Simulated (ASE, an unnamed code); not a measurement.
**What do other settings change for Pt(100)/Be(0001) interface (64 atoms)?**

The cell holds 64 atoms: 24 Pt and 40 Be. Its edges and angles: a = 7.883 Å, b = 6.126 Å, c = 15.503 Å, α = 90.0°, β = 90.0°, γ = 108.8°. It derives from Pt and Be. Fcc Pt(100), 4 repeat layers, 6 surface cells, strained +0.45 and -1.26 %; hcp Be(0001), 2 layers, 10 cells, -0.45 and +1.29 %; outer planes 2.22 Å apart and 2.02 Å at the second interface of the periodic stack; not relaxed, displaced by a Gaussian of 0.02 Å. Regions: Pt, 24 atoms (24 Pt); Be, 40 atoms (40 Be).

Geometry: as in the input.

Reference run: Kohn-Sham DFT, PBE, PAW (set soft_2), plane waves (unnamed code), cutoff 420 eV, k-mesh 3×3×1, cold smearing of 0.15 eV.

- r.m.s. force component: 0.5033 eV/Å
- pressure: 1.805 GPa
- spacing of highest filled and lowest empty level: 0.0158 eV
- SCF cycles: 8
- time: 6.7 min on 4 threads of Arm Neoverse V2, shared host

Variants, in no order:
A. k-mesh 4×4×2
B. Γ point alone
C. cutoff 300 eV
D. support functions medium

**Question.** Rank the variants by how far their forces lie from the reference's, least first.

D, C, A, B.

| variant | Δ force, r.m.s. (meV/Å) | share of r.m.s. force (%) |
| --- | --- | --- |
| D. support functions medium | 1.51 | 0.300 |
| C. cutoff 300 eV | 8.22 | 1.63 |
| A. k-mesh 4×4×2 | 21.6 | 4.29 |
| B. Γ point alone | 229 | 45.5 |

The cell is under 6 Å thick along one periodic direction, so every atom has periodic images of itself close by, which move with it.

[Hosts, paths, dates, database ids (printed as entryN), source tags and the programs' standing remarks are cut or masked in the printed files.]
